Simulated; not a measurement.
# The In2S2 bilayer (AB) under a gate, part 2 of 2

Aim: charge, voltage and capacitance of the In2S2 bilayer (AB) in a field-effect set-up.

Plane-wave DFT, LDA, built-in PAW.

So far. Step 8 (Gated layer, added electrons 6×10¹³ per cm²): Against the uncharged case this takes +6.53 V.

**9. Gated layer, added electrons -6×10¹³ per cm² (continued)**

The density of states has structure finer than the step of the table below, so its rows give means over 0.2 eV, whole bins alone (the curve runs from -3 to 1.99 eV). Peaks (eV: height): -2.58: 11.9, -2.28: 12.8, -2.07: 13.2, -1.93: 10.1, -1.78: 15.1, -0.65: 12.5, -0.04: 9.49.

Table of density of states by energy, zero at the Fermi level; means over each step:

| energy (eV) | density of states (states/eV a cell) |
| --- | --- |
| -2.8 | 4.99 |
| -2.6 | 7.99 |
| -2.4 | 7.95 |
| -2.2 | 7.64 |
| -2.0 | 8.67 |
| -1.8 | 10.5 |
| -1.6 | 4.88 |
| -1.4 | 5.53 |
| -1.2 | 4.28 |
| -1.0 | 4.21 |
| -0.8 | 3.71 |
| -0.6 | 3.72 |
| -0.4 | 1.33 |
| -0.2 | 1.39 |
| 0.0 | 1.51 |
| 0.2 | 0 |
| 0.4 | 0 |
| 0.6 | 0 |
| 0.8 | 0 |
| 1.0 | 0 |
| 1.2 | 0.0311 |
| 1.4 | 0.137 |
| 1.6 | 0.243 |
| 1.8 | 1.38 |

Against the uncharged case this takes -6.43 V.

**10. The series together**

This step: plane-wave DFT, LDA, built-in PAW; charging by gates.

The potential behind each gate is read from every run and counted from the uncharged case.

Voltage on the gate against the layer's Fermi level, from the uncharged case. Gate voltage against added electrons:

| added electrons (10¹³ per cm²) | gate voltage (V) |
| --- | --- |
| -6.00 | -6.43 |
| -2.00 | -2.58 |
| -0.50 | -1.08 |
| 0.00 | 0 |
| 0.50 | 1.11 |
| 2.00 | 2.70 |
| 6.00 | 6.53 |

Charge step over voltage step between neighbouring densities. The total capacitance by added electrons:

| added electrons (10¹³ per cm²) | total capacitance (µF/cm²) |
| --- | --- |
| -4.00 | 1.67 |
| -1.25 | 1.60 |
| -0.25 | 0.745 |
| 0.25 | 0.725 |
| 1.25 | 1.51 |
| 4.00 | 1.67 |

Work function of the face away from the gate. Work function of the far face against added electrons:

| added electrons (1e13 /cm²) | work function of the far face (eV) |
| --- | --- |
| -6.00 | 5.92 |
| -2.00 | 6.00 |
| -0.50 | 6.01 |
| 0.00 | 5.44 |
| 0.50 | 4.85 |
| 2.00 | 4.76 |
| 6.00 | 4.68 |

By hand: 10¹³ electrons per cm² are 0.001 e/Å², which by Gauss's law end a field of 0.181 V/Å. At 6×10¹³ holes per cm² the field towards a gate is 1.086 V/Å, which over the 6 Å from the outer atoms would drop 6.51 V; the run needs 6.43 V.

**11. The same run with other settings**

This step: plane-wave DFT, LDA, built-in PAW.

An input spoilt on purpose, to show how the run answers: it repeats the earlier run at 0.5 × 10¹³ added electrons per cm² with scf.occupations from method: fermi_dirac, width: 0.05 to method: fixed, and scf.max_iter set to 100.

The input, input.yaml:

```yaml
crystal:
  lattice:
    - [3.812355489, 0.0, 0.0]
    - [-1.9061777445, 3.3015967017, 0.0]
    - [0.0, 0.0, 55.9870125045]
  atoms:
    - { symbol: S, position: [0.3333333333, 0.6666666667, 0.3840176326] }
    - { symbol: In, position: [0.0, 0.0, 0.4050486128] }
    - { symbol: In, position: [0.0, 0.0, 0.4540474471] }
    - { symbol: S, position: [0.3333333333, 0.6666666667, 0.4751040205] }
    - { symbol: S, position: [0.6666666667, 0.3333333333, 0.5248947404] }
    - { symbol: In, position: [0.3333333333, 0.6666666667, 0.5459515624] }
    - { symbol: In, position: [0.3333333333, 0.6666666667, 0.5949525977] }
    - { symbol: S, position: [0.6666666667, 0.3333333333, 0.6159823674] }
  periodic: [true, true, false]
  symmetry: { detect: true }
total_charge: -0.006293
kpoints:
  mp_grid: { grid: [30, 30, 1] }
hamiltonian:
  xc: lda
scf:
  occupations: { method: fixed }
  convergence: { dr2_threshold: 1.0e-10 }
  max_iter: 100
output:
  forces: true
  eigenvalues: true
  write_potential: true
  write_density: true
  volumetric_format: npy
external_charges:
  - { charge: 0, barrier: 10, axis: 3, height: 38.987, sigma: 0.25 }
  - { charge: 0.006293, axis: 3, height: 40.487, sigma: 0.5 }
```

On the command line:

```bash
$ dft run input.yaml --threads 4 --pin off --max-ram 12288MiB --backend cpu --events-out ev --progress --plain --runs-dir out
```

The job ended after 0.1 s (4 threads of Arm Neoverse V2, shared host; peak memory 0.084 GiB).

The input was rejected at the start.

The program's message: “Error: inconsistent input (total_charge, scf.occupations.method): -0.006293 gives a fractional electron count (76.006) which fixed/explicit occupations and the σ = 0 step fill (a smearing width below …”

The fault put into the input: fixed occupations, which need whole filled bands.

**12. A changed input**

Another changed input: it repeats the earlier run at 0.5 × 10¹³ added electrons per cm² with kpoints.mp_grid.grid from [30, 30, 1] to [45, 45, 1], scf.occupations.method from fermi_dirac to gaussian, scf.occupations.width from 0.05 to 0.001 and basis.ecutwfc to 550 eV.

input.yaml, as its differences from that of step 11:

```diff
@@ -18,3 +18,3 @@
 kpoints:
-  mp_grid: { grid: [30, 30, 1] }
+  mp_grid: { grid: [45, 45, 1] }
 hamiltonian:
@@ -22,5 +22,4 @@
 scf:
-  occupations: { method: fixed }
+  occupations: { method: gaussian, width: 0.001 }
   convergence: { dr2_threshold: 1.0e-10 }
-  max_iter: 100
 output:
@@ -34 +33,3 @@
   - { charge: 0.006293, axis: 3, height: 40.487, sigma: 0.5 }
+basis:
+  ecutwfc: "550 eV"
```

The job ended after 9.2 min (4 threads; peak memory 5.6 GiB).

This step gave:

| Property | Result |
| --- | --- |
| potential beyond the upper barrier and gate, less the barrier, from the Fermi level | 4.347 eV |

| quantity | this run | earlier run | difference |
| --- | --- | --- | --- |
| potential beyond the upper barrier and gate, less the barrier, from the Fermi level (eV) | 4.347 | 4.345 | 0.0019 |

Nothing in the table moves by 0.01 in its unit. The run took 16 SCF cycles against 17.

**13. Outcome**

```json
{"gap with uncharged gates": "1.35 eV", "gate voltage at 6×10¹³ holes per cm²": "-6.43 V", "gate voltage at 6×10¹³ electrons per cm²": "+6.53 V", "total capacitance near 4×10¹³ holes per cm²": "1.67 µF/cm²"}
```

**Reading.** Putting 6×10¹³ holes per cm² on the layer takes -6.43 V on the gate; how far the Fermi level moves against the bands is taken for single layers without spin and with an even electron count alone. Between the first holes and the first electrons the voltage runs over 2.18 V: the drop across the plates for that charge, plus the way of the Fermi level through the region of the 1.35 eV gap. The zero of the voltage lies where the smearing puts the uncharged Fermi level. Plates 6 Å apart would give 1.48 µF/cm² in vacuum; the computed total runs from 0.72 to 1.67 µF/cm². A value over that of the plates means that the screening charge has its centre outside the outer atoms; a low density of states works the other way. Few carriers sample few k-points, so the slopes at the lowest densities depend on the mesh and on the temperature. The gates are charged sheets behind model barriers, not atoms. Spin-orbit coupling is left out, which matters for the bands of elements this heavy.

[Logs are printed without paths, hosts, clocks, repeated set-up lines and the standing remarks that a program may print on its own settings, such as how far it seeks lower states.]

[Hosts, paths, dates, database ids (printed as entryN), source tags and the programs' standing remarks are cut or masked in the printed files.]

[Maps of the electrostatic potential energy from the program leave out the sawtooth potential of an applied field or a dipole correction, so their vacuum need not be flat; planar profiles and work functions include it.]

[The density of states shown here was stored with 400 of the rows of the run's finer table, so its peaks can read low, often by over a quarter, or be missed, and its means over a window can be off by a tenth or more.]
